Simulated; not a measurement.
**Electron–phonon scattering in ScAlIn in the AlB2 type**

Question: is the lattice of ScAlIn in the AlB2 type stable, and if so, what are its coupling constant and resistivity?

Method: DFT PBEsol, scalar-relativistic, plane waves, PAW; PAW set soft_1.

The structure was built from a prototype and need not be the compound's stable phase.

## (1) Set-up

It takes space group P-6m2 (No. 187, hexagonal). Conventional cell: a = 4.208 Å, b = 4.208 Å, c = 4.418 Å, α = 90.00°, β = 90.00°, γ = 120.00°. Nearest to Sc lie 6 Al at 3.28 Å and 6 In at 3.28 Å. Al has 3 In at 2.43 Å and 6 Sc at 3.28 Å nearest. Nearest to In lie 3 Al at 2.43 Å and 6 Sc at 3.28 Å. Farther neighbours are not listed.

## (2) Relaxation

The structure is brought to rest under this functional.

input.yaml

```yaml
crystal:
  lattice:
    - [4.20763, 0.0, 0.0]
    - [-2.10382, 3.64392, 0.0]
    - [0.0, 0.0, 4.41802]
  atoms:
    - { symbol: Sc, position: [0.0, 0.0, 0.0] }
    - { symbol: Al, position: [0.33333333, 0.66666667, 0.5] }
    - { symbol: In, position: [0.66666667, 0.33333333, 0.5] }
kpoints:
  mp_grid: { grid: [9, 9, 8] }
hamiltonian:
  xc: pbesol
  pseudopotentials: { kind: paw, paw: { folder: soft_1 }, xc_functional: pbe }
scf:
  occupations: { method: gaussian, width: 0.1 }
output:
  forces: true
  stress: true
  eigenvalues: true
relax:
  adjacent_minimum: "off"
  f_tol: 0.005
  max_steps: 80
  cell: { stress_tol: 0.05 }
```

Launch:

```bash
dft run input.yaml --threads 4 --pin off --max-ram 12288MiB --backend cpu --events-out ev --progress --plain --runs-dir out
```

Numbers of over 12 decimals in the logs are rounded to 6 here.

What it wrote:

```text
Engine: dft, aarch64-unknown-linux-gnu
Pseudopotentials: kind: paw
Pseudopotential: Sc, paw, valence charge 11, recommended cutoff 420 eV (normal), soft_1/Sc.paw
Pseudopotential: Al, paw, valence charge 3, recommended cutoff 420 eV (normal), soft_1/Al.paw
Pseudopotential: In, paw, valence charge 13, recommended cutoff 420 eV (normal), soft_1/In.paw
Functional definition: PBEsol
  exchange = pbesol_x
  correlation = pbesol_c
Crystal: 3 atoms, lattice volume = 67.738 Å³
Basis set: ecut = 420 eV, 1293 PW (Γ), exchange–correlation on 60×60×60 points (8 copies of the dense FFT grid, shifted against one another)
Bands: 18, of which v1, the nominal top of the filled ones, is band 14 counted from 1 (13 counted from 0)
Symmetry: 12 space group operations
Space group: P-6m2 (ITA 187), of the structure as read, at distance tolerance 4.1e-5 Å
k-points: 60 of 648 (time reversal used)
Non-local potential: Sc, projectors of the file, l = 0: 3, l = 1: 2, l = 2: 3, l = 3: 1
Non-local potential: Al, projectors of the file, l = 0: 2, l = 1: 2, l = 2: 1
Non-local potential: In, projectors of the file, l = 0: 2, l = 1: 2, l = 2: 2, l = 3: 1
PAW form: soft (Blöchl's): semilocal exchange-correlation on the pseudo side does not see the compensation charge
PAW frozen core: Sc, regenerated for the run's functional, and the local potential with it (the file was generated under x = pbe(κ = 0.804, μ = 0.219515), c = pbe(β = 0.066725))
PAW frozen core: Al, regenerated for the run's functional, and the local potential with it (the file was generated under x = pbe(κ = 0.804, μ = 0.219515), c = pbe(β = 0.066725))
PAW frozen core: In, regenerated for the run's functional, and the local potential with it (the file was generated under x = pbe(κ = 0.804, μ = 0.219515), c = pbe(β = 0.066725))
PAW one-centre angular grid: Sc, 590 points (default); XC on 64 Gauss nodes
PAW one-centre angular grid: Al, 110 points (default); XC on 64 Gauss nodes
PAW one-centre angular grid: In, 590 points (default); XC on 64 Gauss nodes
Initial density: superposition of atomic densities (chi_scale 0.1, normalization cell, long waves kept (reshape's long-wave potential 0.00 eV rms))
Initial wavefunctions: pseudopotential atomic-orbital guess
Functional: x = pbesol(κ = 0.804, μ = 0.123457), c = pbesol(β = 0.046)
SCF iter   1: F=—  HF=-8161.760981 eV  |F-HF|=—  |Δ(HF+E_count)|=         —  Δρ=3.39e-2  dr2=8.83e-1  ethr=3.10e-3  ⟨swp⟩=5.5  Hψ=5362  notcnv=0
preconditioner: auto → Kerker (q_TF=auto, 2.341 Å⁻¹)  [metal: Δε(μ)=0.009 eV  Ē_g=10.171 eV  σ=0.100 eV  W_gap=0.05  n_scr=20 (ndim 8)  ℏωp=19.7 eV  f_vac=0.000  D(μ)=1.55/eV (n_scr^D=8)]
SCF iter   2: F=—  HF=-8161.467311 eV  |F-HF|=—  |Δ(HF+E_count)|=   2.94e-1  Δρ=1.66e-2  dr2=1.76e-1  ethr=3.10e-3  ⟨swp⟩=2.0  Hψ=2387  notcnv=0  defer=13
SCF iter   3: F=—  HF=-8161.439341 eV  |F-HF|=—  |Δ(HF+E_count)|=   2.80e-2  Δρ=5.79e-3  dr2=1.71e-2  ethr=6.53e-4  ⟨swp⟩=2.1  Hψ=1878  notcnv=0  defer=13
SCF iter   4: F=—  HF=-8161.438109 eV  |F-HF|=—  |Δ(HF+E_count)|=   1.23e-3  Δρ=7.73e-4  dr2=5.89e-4  ethr=6.32e-5  ⟨swp⟩=2.7  Hψ=1647  notcnv=0  defer=13
SCF iter   5: F=—  HF=-8161.438053 eV  |F-HF|=—  |Δ(HF+E_count)|=   5.54e-5  Δρ=3.70e-4  dr2=8.62e-5  ethr=2.18e-6  ⟨swp⟩=2.1  Hψ=1819  notcnv=0  defer=13
SCF iter   6: F=—  HF=-8161.438033 eV  |F-HF|=—  |Δ(HF+E_count)|=   1.99e-5  Δρ=6.48e-5  dr2=4.67e-6  ethr=3.19e-7  ⟨swp⟩=2.0  Hψ=1869  notcnv=0  defer=13
SCF iter   7: F=—  HF=-8161.438032 eV  |F-HF|=—  |Δ(HF+E_count)|=   7.81e-7  Δρ=1.50e-5  dr2=3.49e-7  ethr=1.73e-8  ⟨swp⟩=2.0  Hψ=1204  notcnv=0  defer=13
SCF iter   8: F=-8161.438032 eV  HF=-8161.438032 eV  |F-HF|=1.16e-8  |Δ(HF+E_count)|=   7.67e-8  Δρ=3.75e-6  dr2=1.87e-8  ethr=3.70e-10  ⟨swp⟩=5.1  Hψ=3811  notcnv=0
the search or the solves at the SCF's close seem to have found levels that the self-consistency loop had missed (the run counts 1). By its estimate they hold under 1e-12 electrons; where the run keeps them, the occupations were computed again with them
SCF 1 converged in 8 iterations: F = -8161.438032 eV  dr2 = 1.87e-8
  greatest PAW one-centre occupation: 0.998 electrons in one spin orbital (limit 2), on the Sc atom at site 0 (counted from 0), in its partial waves of l = 0
relax step   1: F+E_penalty+E_count = -8161.43803240 eV  Δ(F+E_penalty+E_count) = +0.000e0 eV  max|allowed force component| = 6.785e-17 eV/Å  Δτ_max = 0.0000 Å  P = +1.914 GPa  Ω = 67.738 Å³  (8 SCF iters, dr2 threshold 1.00e-7 eV, accepted)
Crystal: 3 atoms, lattice volume = 67.469 Å³
Basis set: ecut = 420 eV, 1305 PW (Γ), exchange–correlation on 60×60×60 points (8 copies of the dense FFT grid, shifted against one another)
Initial density: handed on by an earlier stage of this run
Initial wavefunctions: those handed on with the density
iter 1 solved again at ethr=8.50e-5 eV; its pass at ethr=3.10e-3 eV (dr2=2.30e-2 eV) is discarded
SCF iter   1: F=—  HF=-8161.779359 eV  |F-HF|=—  |Δ(HF+E_count)|=         —  Δρ=4.12e-3  dr2=2.32e-2  ethr=8.50e-5  ⟨swp⟩=1.0  Hψ=6552  notcnv=0
preconditioner: auto → Kerker (q_TF=auto, 2.342 Å⁻¹)  [metal: Δε(μ)=0.013 eV  Ē_g=10.823 eV  σ=0.100 eV  W_gap=0.07  n_scr=20 (ndim 8)  ℏωp=19.7 eV  f_vac=0.000  D(μ)=1.29/eV (n_scr^D=8)]
SCF iter   2: F=—  HF=-8161.775104 eV  |F-HF|=—  |Δ(HF+E_count)|=   4.26e-3  Δρ=1.78e-3  dr2=3.29e-3  ethr=8.50e-5  ⟨swp⟩=2.0  Hψ=1359  notcnv=0
SCF iter   3: F=—  HF=-8161.774438 eV  |F-HF|=—  |Δ(HF+E_count)|=   6.66e-4  Δρ=7.18e-4  dr2=6.63e-4  ethr=1.22e-5  ⟨swp⟩=1.8  Hψ=1210  notcnv=0
SCF iter   4: F=—  HF=-8161.774283 eV  |F-HF|=—  |Δ(HF+E_count)|=   1.55e-4  Δρ=1.55e-4  dr2=2.93e-5  ethr=2.45e-6  ⟨swp⟩=2.0  Hψ=1340  notcnv=0
SCF iter   5: F=—  HF=-8161.774271 eV  |F-HF|=—  |Δ(HF+E_count)|=   1.14e-5  Δρ=4.14e-5  dr2=1.86e-6  ethr=1.08e-7  ⟨swp⟩=2.0  Hψ=1328  notcnv=0
SCF iter   6: F=-8161.774271 eV  HF=-8161.774271 eV  |F-HF|=1.58e-7  |Δ(HF+E_count)|=   4.74e-7  Δρ=1.47e-5  dr2=2.08e-7  ethr=1.11e-9  ⟨swp⟩=6.2  Hψ=4794  notcnv=0
SCF 2 converged in 6 iterations: F = -8161.774271 eV  dr2 = 2.08e-7
relax step   2: F+E_penalty+E_count = -8161.77427067 eV  Δ(F+E_penalty+E_count) = -3.362e-1 eV  max|allowed force component| = 9.252e-17 eV/Å  Δτ_max = 0.0000 Å  P = -0.417 GPa  Ω = 67.469 Å³  energy of the carried Pulay correction = +3.743e-5 eV  (6 SCF iters, dr2 threshold 3.00e-7 eV, accepted)
Crystal: 3 atoms, lattice volume = 65.524 Å³
Basis set: ecut = 420 eV, 1291 PW (Γ), exchange–correlation on 60×60×60 points (8 copies of the dense FFT grid, shifted against one another)
[...]
SCF iter   3: F=—  HF=-8161.970285 eV  |F-HF|=—  |Δ(HF+E_count)|=   1.46e-3  Δρ=1.10e-3  dr2=1.41e-3  ethr=2.56e-5  ⟨swp⟩=1.6  Hψ=1136  notcnv=0
SCF iter   4: F=—  HF=-8161.969919 eV  |F-HF|=—  |Δ(HF+E_count)|=   3.66e-4  Δρ=1.88e-4  dr2=2.12e-5  ethr=5.24e-6  ⟨swp⟩=2.0  Hψ=1343  notcnv=0
SCF iter   5: F=—  HF=-8161.969910 eV  |F-HF|=—  |Δ(HF+E_count)|=   8.33e-6  Δρ=4.41e-5  dr2=1.31e-6  ethr=7.84e-8  ⟨swp⟩=2.9  Hψ=1655  notcnv=0
SCF iter   6: F=-8161.969910 eV  HF=-8161.969910 eV  |F-HF|=5.12e-8  |Δ(HF+E_count)|=   3.18e-7  Δρ=1.28e-5  dr2=1.08e-7  ethr=1.11e-9  ⟨swp⟩=5.9  Hψ=4752  notcnv=0
SCF 3 converged in 6 iterations: F = -8161.969910 eV  dr2 = 1.08e-7
relax step   3: F+E_penalty+E_count = -8161.96991011 eV  Δ(F+E_penalty+E_count) = -1.956e-1 eV  max|allowed force component| = 4.472e-17 eV/Å  Δτ_max = 0.0000 Å  P = -0.487 GPa  Ω = 65.524 Å³  energy of the carried Pulay correction = +2.216e-4 eV  (6 SCF iters, dr2 threshold 3.00e-7 eV, accepted)
[...]
relax step   4: F+E_penalty+E_count = -8162.17853546 eV  Δ(F+E_penalty+E_count) = -2.086e-1 eV  max|allowed force component| = 6.630e-17 eV/Å  Δτ_max = 0.0000 Å  P = -0.489 GPa  Ω = 63.586 Å³  energy of the carried Pulay correction = +4.101e-4 eV  (6 SCF iters, dr2 threshold 3.00e-7 eV, accepted)
[...]
relax step   5: F+E_penalty+E_count = -8162.37850605 eV  Δ(F+E_penalty+E_count) = -2.000e-1 eV  max|allowed force component| = 2.313e-17 eV/Å  Δτ_max = 0.0000 Å  P = +0.063 GPa  Ω = 61.416 Å³  energy of the carried Pulay correction = +6.257e-4 eV  (6 SCF iters, dr2 threshold 3.00e-7 eV, accepted)
[...]
relax step   6: F+E_penalty+E_count = -8162.54181399 eV  Δ(F+E_penalty+E_count) = -1.633e-1 eV  max|allowed force component| = 8.943e-17 eV/Å  Δτ_max = 0.0000 Å  P = +0.742 GPa  Ω = 59.617 Å³  energy of the carried Pulay correction = +8.121e-4 eV  (6 SCF iters, dr2 threshold 3.00e-7 eV, accepted)
[...]
relax step   7: F+E_penalty+E_count = -8162.56547681 eV  Δ(F+E_penalty+E_count) = -2.366e-2 eV  max|allowed force component| = 7.401e-17 eV/Å  Δτ_max = 0.0000 Å  P = -0.952 GPa  Ω = 60.509 Å³  energy of the carried Pulay correction = +7.308e-4 eV  (6 SCF iters, dr2 threshold 3.00e-7 eV, accepted)
[...]
relax step   8: F+E_penalty+E_count = -8162.56707972 eV  Δ(F+E_penalty+E_count) = -1.603e-3 eV  max|allowed force component| = 1.542e-17 eV/Å  Δτ_max = 0.0000 Å  P = +0.502 GPa  Ω = 59.376 Å³  energy of the carried Pulay correction = +8.426e-4 eV  (6 SCF iters, dr2 threshold 3.00e-7 eV, accepted)
[...]
relax step   9: F+E_penalty+E_count = -8162.56785016 eV  Δ(F+E_penalty+E_count) = -7.704e-4 eV  max|allowed force component| = 3.238e-17 eV/Å  Δτ_max = 0.0000 Å  P = +0.001 GPa  Ω = 59.763 Å³  energy of the carried Pulay correction = +8.040e-4 eV  (6 SCF iters, dr2 threshold 3.00e-7 eV, accepted)
Basis set: ecut = 420 eV, 1145 PW (Γ), exchange–correlation on 64×64×48 points (8 copies of the dense FFT grid, shifted against one another)
Initial wavefunctions: pseudopotential atomic-orbital guess (no wavefunctions were taken with the density)
iter 1 solved again at ethr=1.92e-7 eV; its pass at ethr=3.10e-3 eV (dr2=5.19e-5 eV) is discarded
SCF iter   1: F=—  HF=-8162.568907 eV  |F-HF|=—  |Δ(HF+E_count)|=         —  Δρ=6.99e-4  dr2=7.29e-6  ethr=1.92e-7  ⟨swp⟩=2.5  Hψ=7802  notcnv=0
preconditioner: auto → none  [metal: Δε(μ)=0.072 eV  Ē_g=11.305 eV  σ=0.100 eV  W_gap=0.38  n_scr=8 (ndim 8)  ℏωp=20.9 eV  f_vac=0.000  D(μ)=1.14/eV (n_scr^D=6)]
SCF iter   2: F=—  HF=-8162.568948 eV  |F-HF|=—  |Δ(HF+E_count)|=   4.09e-5  Δρ=3.49e-4  dr2=1.81e-6  ethr=2.70e-8  ⟨swp⟩=1.0  Hψ=1080  notcnv=0
SCF iter   3: F=—  HF=-8162.568961 eV  |F-HF|=—  |Δ(HF+E_count)|=   1.28e-5  Δρ=7.37e-6  dr2=3.38e-8  ethr=6.71e-9  ⟨swp⟩=1.0  Hψ=1080  notcnv=0
SCF iter   4: F=—  HF=-8162.568961 eV  |F-HF|=—  |Δ(HF+E_count)|=   1.03e-8  Δρ=9.80e-7  dr2=3.36e-10  ethr=1.25e-10  ⟨swp⟩=2.0  Hψ=1646  notcnv=0
iter 5 did not close the SCF: its close was put off for the readings that it lacked (scf_convergence_deferred on its scf_iter line)
SCF iter   5: F=-8162.568961 eV  HF=-8162.568961 eV  |F-HF|=9.09e-13  |Δ(HF+E_count)|=  3.73e-11  Δρ=2.33e-7  dr2=2.39e-11  ethr=1.24e-12  ⟨swp⟩=2.0  Hψ=1638  notcnv=0
SCF iter   6: F=-8162.568961 eV  HF=-8162.568961 eV  |F-HF|=1.82e-12  |Δ(HF+E_count)|=  1.09e-11  Δρ=6.94e-8  dr2=1.56e-12  ethr=1.00e-12  ⟨swp⟩=4.0  Hψ=4280  notcnv=0
SCF 10 converged in 6 iterations: F = -8162.568961 eV  dr2 = 1.56e-12
relax step  10: F+E_penalty+E_count = -8162.56896054 eV  Δ(F+E_penalty+E_count) = -1.110e-3 eV  max|allowed force component| = 3.084e-17 eV/Å  Δτ_max = 0.0000 Å  P = +0.031 GPa  Ω = 59.763 Å³  stress off target by 4.11e-2 GPa  SCF on the basis re-selected at this cell (its energy is not comparable with the rows above)  (6 SCF iters)
basis re-selected at this cell: Δ(F+E_penalty+E_count) = -1.110e-3 eV, ΔP = +0.029 GPa vs the last step (what re-selecting the basis moved, of the pressure what is left beyond the Pulay correction that the steps carried, after the strain that the cell walked since its last selection, with what the two solves' SCF thresholds leave and, on support functions, any second-order correction that the steps lacked; it is no measure of the basis error at this ecutwfc). The dense FFT grid was sized anew with the basis: this SCF ran on 32×32×24 points, the steps before it on 30×30×30, so part of this shift can come from that change (see relax.cell in the input reference). [rest of the remark cut]
SCF converged after 6 iterations
Free energy (F): -8162.568961 eV
Harris-Foulkes:  -8162.568961 eV  (|F-HF|=1.82e-12)
Internal energy: -8162.563253 eV  (E = F + TS)
E sigma→0 (E₀):  -8162.566107 eV
Entropy (-TS):   -0.005707 eV (-1.902 meV/atom)
Fermi energy:    10.757321 eV
--- Per-component energies (eV) ---
  E_band       = -154.935138
  E_kinetic    = 452.137829
  E_local      = -1965.246109  (includes V_loc(G=0)·N_el)
  E_nonlocal   = 481.337426
  E_hartree    = 778.493252
  E_xc         = -266.000712
  E_vxc        = -226.480016  (∫ρ·V_xc dr)
  E_paw        = -5561.645338  (= ΣΔE_a)
  E_vpaw       = -453.670945  (= ΣTr[D̂ρ^β])
  E_aug_tail   = 0.000166  (compensation charges beyond the density's cutoff)
  E_ewald      = -2082.023836
  E_core_change = 0.384068  (= ΣΔE_core)
  E_smearing   = -0.005707  (= −TS)
  E_closure    = 0.000000  (closes the sum)
  Σ components = -8162.568961   (vs F -8162.568961, Δ=0.00e0)
--- Forces (eV/Å), atoms counted from 1 ---
  atom   1  Sc     0.00000000    -0.00000000     0.00000000
  atom   2  Al     0.00000000    -0.00000000    -0.00000000
  atom   3  In    -0.00000000     0.00000000     0.00000000
  max |Σ_I F_I| component: 1.85e-17 eV/Å
--- Stress (GPa, compression-positive) ---
        0.041077      -0.000000      -0.000000
       -0.000000       0.041077       0.000000
       -0.000000       0.000000       0.010035
  P = ⅓ Tr σ = 0.0307 GPa (0.307 kbar)
--- Band table (eV; the first three rows and the last of 60) ---
  k-point 0: bands = [... 10 lower, 8.6094, 8.6094, 10.2805, 10.6703, 12.2544, 12.2544, 13.1793, 13.1793]
  k-point 1: bands = [... 10 lower, 8.8235, 8.8235, 10.3028, 10.8075, 11.6880, 11.6880, 13.3636, 13.8892]
  k-point 2: bands = [... 10 lower, 9.2154, 9.4429, 9.4429, 11.0077, 11.0077, 11.3159, 12.9435, 14.1542]
  k-point 59: bands = [... 10 lower, 6.0722, 8.3581, 8.5256, 8.6579, 11.6598, 13.0062, 13.0263, 13.2724]
--- Relaxed structure (9 steps of the walk, 9 accepted, 1 SCFs on fresh bases) ---
  F+E_penalty+E_count = -8162.56896054 eV   max|allowed force component| = 3.084e-17 eV/Å   (the final SCF, on the basis selected at the relaxed cell)
  cell:  # Å, volume = 59.7629 Å³
    - [4.602520, 3.1576730995422504e-6, 0.0]
    - [-2.301263, 3.985897, 0.0]
    - [0.0, 0.0, 3.257689]
  atoms:
    - { symbol: Sc, position: [0, 0, 0.0] }
    - { symbol: Al, position: [0.333333, 0.666667, 0.5] }
    - { symbol: In, position: [0.666667, 0.333333, 0.5] }
```

Run time: 19 s. Hardware: 4 threads of Arm Neoverse V2, shared host; peak memory 0.45 GiB; 71 s of CPU time.

Relaxation path:

| step | energy less that of the first step (eV) | largest force component (eV/Å) | pressure (GPa) | volume (Å³) |
| --- | --- | --- | --- | --- |
| 1 | 0.0000 | 0.0000 | 1.91 | 67.74 |
| 2 | -0.3362 | 0.0000 | -0.42 | 67.47 |
| 3 | -0.5319 | 0.0000 | -0.49 | 65.52 |
| 4 | -0.7405 | 0.0000 | -0.49 | 63.59 |
| 5 | -0.9405 | 0.0000 | 0.06 | 61.42 |
| 6 | -1.1038 | 0.0000 | 0.74 | 59.62 |
| 7 | -1.1274 | 0.0000 | -0.95 | 60.51 |
| 8 | -1.1290 | 0.0000 | 0.50 | 59.38 |
| 9 | -1.1298 | 0.0000 | 0.00 | 59.76 |
| 10* | -1.1309 | 0.0000 | 0.03 | 59.76 |

Relaxation steps marked * repeat the geometry before them on a plane-wave basis chosen anew for their cell, so energy and pressure can jump there.

Forces are held to the 12 operations that the run works with; a distortion that breaks them can't arise in this run.

| cell as run | before | after | change |
| --- | --- | --- | --- |
| a (Å) | 4.208 | 4.603 | +9.4 % |
| b (Å) | 4.208 | 4.603 | +9.4 % |
| c (Å) | 4.418 | 3.258 | -26.3 % |
| volume (Å³/atom) | 22.58 | 19.92 | -11.8 % |

Final coordinates:

```
Sc Al In
1.0
     4.60252    0.00000    0.00000
    -2.30126    3.98590    0.00000
     0.00000    0.00000    3.25769
Sc Al In
1 1 1
Direct
  0.00000 0.00000 0.00000
  0.33333 0.66667 0.50000
  0.66667 0.33333 0.50000
```

This step gave:

```yaml
pressure: 0.03073 GPa
volume_per_atom: 19.92 Å³/atom
metallic_on_mesh: yes
gap_on_the_k_mesh: 0 eV
```

The largest force is now zero by symmetry and the largest stress component 0.041 GPa.

## (3) Relaxing cell and atoms

The relaxation is repeated from the new cell as a check.

input.yaml, the sections that differ from step 2:

```yaml
crystal:
  lattice:
    - [4.602519772, 3.1577e-06, 0.0]
    - [-2.3012626206, 3.9858974652, 0.0]
    - [0.0, 0.0, 3.2576887199]
  atoms:
    - { symbol: Sc, position: [0.0, 0.0, 0.0] }
    - { symbol: Al, position: [0.3333333333, 0.6666666667, 0.5] }
    - { symbol: In, position: [0.6666666667, 0.3333333333, 0.5] }
kpoints:
  mp_grid: { grid: [9, 9, 10] }
# hamiltonian, scf, output, relax: as in step 2
```

What it wrote:

```text
[the first part of the log is left out]
  E_paw        = -5561.614845  (= ΣΔE_a)
  E_vpaw       = -453.608742  (= ΣTr[D̂ρ^β])
  E_aug_tail   = 0.000165  (compensation charges beyond the density's cutoff)
  E_ewald      = -2081.257061
  E_core_change = 0.384068  (= ΣΔE_core)
  E_smearing   = -0.006840  (= −TS)
  E_closure    = -0.000000  (closes the sum)
  Σ components = -8162.557166   (vs F -8162.557166, Δ=0.00e0)
[...]
--- Stress (GPa, compression-positive) ---
       -0.002136      -0.000000      -0.000000
       -0.000000      -0.002136       0.000000
       -0.000000       0.000000      -0.004696
  P = ⅓ Tr σ = -0.0030 GPa (-0.030 kbar)
--- Band table (eV; the first three rows and the last of 72) ---
[...]
--- Relaxed structure (4 steps of the walk, 4 accepted, 1 SCFs on fresh bases) ---
[...]
cell:  # Å, volume = 59.6951 Å³
    - [4.639620, 3.1831252735368814e-6, 0]
    - [-2.319813, 4.018027, 0]
    - [0, 0, 3.202163]
  atoms:
    - { symbol: Sc, position: [0, 0, 0] }
    - { symbol: Al, position: [0.333333, 0.666667, 0.500000] }
    - { symbol: In, position: [0.666667, 0.333333, 0.500000] }
```

It took 10 s on 4 threads; peak memory 0.46 GiB.

Relaxation path:

| step | energy less that of the first step (eV) | largest force component (eV/Å) | pressure (GPa) | volume (Å³) |
| --- | --- | --- | --- | --- |
| 1 | 0.0000 | 0.0000 | 0.13 | 59.76 |
| 2 | -0.0057 | 0.0000 | 0.44 | 59.37 |
| 3 | -0.0059 | 0.0000 | -0.31 | 59.92 |
| 4 | -0.0061 | 0.0000 | 0.00 | 59.70 |
| 5 | -0.0061 | 0.0000 | 0.00 | 59.70 |

The log counts 1 steps on a newly chosen plane-wave basis, not all of them marked here; energy and pressure can jump at such steps.

| conventional cell, symmetrised | before | after | change |
| --- | --- | --- | --- |
| a (Å) | 4.603 | 4.640 | +0.8 % |
| b (Å) | 4.603 | 4.640 | +0.8 % |
| c (Å) | 3.258 | 3.202 | -1.7 % |
| volume (Å³/atom) | 19.92 | 19.90 | -0.1 % |

Final coordinates:

```xyz
3
Lattice="4.6396 0.0000 0.0000 -2.3198 4.0180 0.0000 0.0000 0.0000 3.2022" Properties=species:S:1:pos:R:3 pbc="T T T"
Sc    0.0000    0.0000    0.0000
Al    0.0000    2.6787    1.6011
In    2.3198    1.3393    1.6011
```

Numbers from this step:

```yaml
pressure: -0.002989 GPa
volume_per_atom: 19.90 Å³/atom
```

The largest force is now zero by symmetry and the largest stress component 0.0047 GPa.

[end of part 1 of 4]

[Logs are printed without paths, hosts, clocks, repeated set-up lines and the standing remarks that a program may print on its own settings, such as how far it seeks lower states.]

[Hosts, paths, dates, database ids (printed as entryN), source tags and the programs' standing remarks are cut or masked in the printed files.]
